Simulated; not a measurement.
# WO2 monolayer (2H): energy less the reference against strain, fitted and tested on a withheld row

System: WO2 monolayer (2H), 1 W and 2 O in the cell.

Method: DFT LDA, scalar-relativistic, plane waves, PAW; PAW set soft_1. Settings shared by all rows: cutoff 420 eV, 12×12×1 k-mesh. The width is clamped, so the contraction across the strain that a free sheet shows is left out. Spin-orbit coupling is left out, which can matter for the heavy elements here. The starting cell was built on a prototype and not taken from a measurement. The PAW files were made for PBE; the program adapts parts of them to the functional of the run, but their partial waves stay those of PBE, an approximation that was not tested in this session. Only the zone centre was solved, so an instability at another wavevector cannot show here.

Energies are extrapolated to zero smearing, and E0 is that at rest; the cell is clamped and the atoms are relaxed.

The table, with one value held back:

| strain (%) | energy less the reference (meV/atom) |
| --- | --- |
| -3 | 19.21 |
| -2 | 8.37 |
| -1 | ? |
| 0 | 0.00 |
| 1 | 1.97 |
| 2 | 7.69 |
| 3 | 16.95 |
| 4 | 29.50 |
| 5 | 45.08 |

Q: What energy less the reference should the row at strain = -1 % hold? Fit a suitable law to the other rows.

**Law.** Counted from rest, the energy starts with the square of the strain, and a cubic term holds the first anharmonic part. In symbols, E = c2 x² + c3 x³, x in %, with energy less the reference in meV/atom.

**Fit.** Least squares on 7 rows gives c2 = 2.0095 and c3 = -0.04134.

| strain (%) | computed | fit | computed − fit |
| --- | --- | --- | --- |
| -3 | 19.21 | 19.202 | 0.008 |
| -2 | 8.37 | 8.369 | 0.001 |
| 1 | 1.97 | 1.968 | 0.002 |
| 2 | 7.69 | 7.707 | -0.017 |
| 3 | 16.95 | 16.969 | -0.019 |
| 4 | 29.50 | 29.506 | -0.006 |
| 5 | 45.08 | 45.070 | 0.010 |

The cubic term is negative, so stretching costs less than compression of the same size.

**Prediction.** At strain = -1 % the law predicts 2.051 meV/atom. The computed value is 2.05 meV/atom, within one unit of its last digit of the prediction. The row lies between fitted rows, so this is an interpolation. The miss is of the size of the rounding of the printed values.

Wall times in the study that this comes from, which may hold more runs than are used here (LDA, WO2, 3 atoms, k-mesh 12×12×1, cutoff 420 eV), all on 4 threads of Arm Neoverse V2, shared host:

| run | runs | wall time |
| --- | --- | --- |
| cell relaxation | 2 | 7.7 to 13 s each |
| DFPT phonons | 9 | 23 to 33 s each |
| relaxation of atoms | 8 | 14 to 17 s each |

[Hosts, paths, dates, database ids (printed as entryN), source tags and the programs' standing remarks are cut or masked in the printed files.]
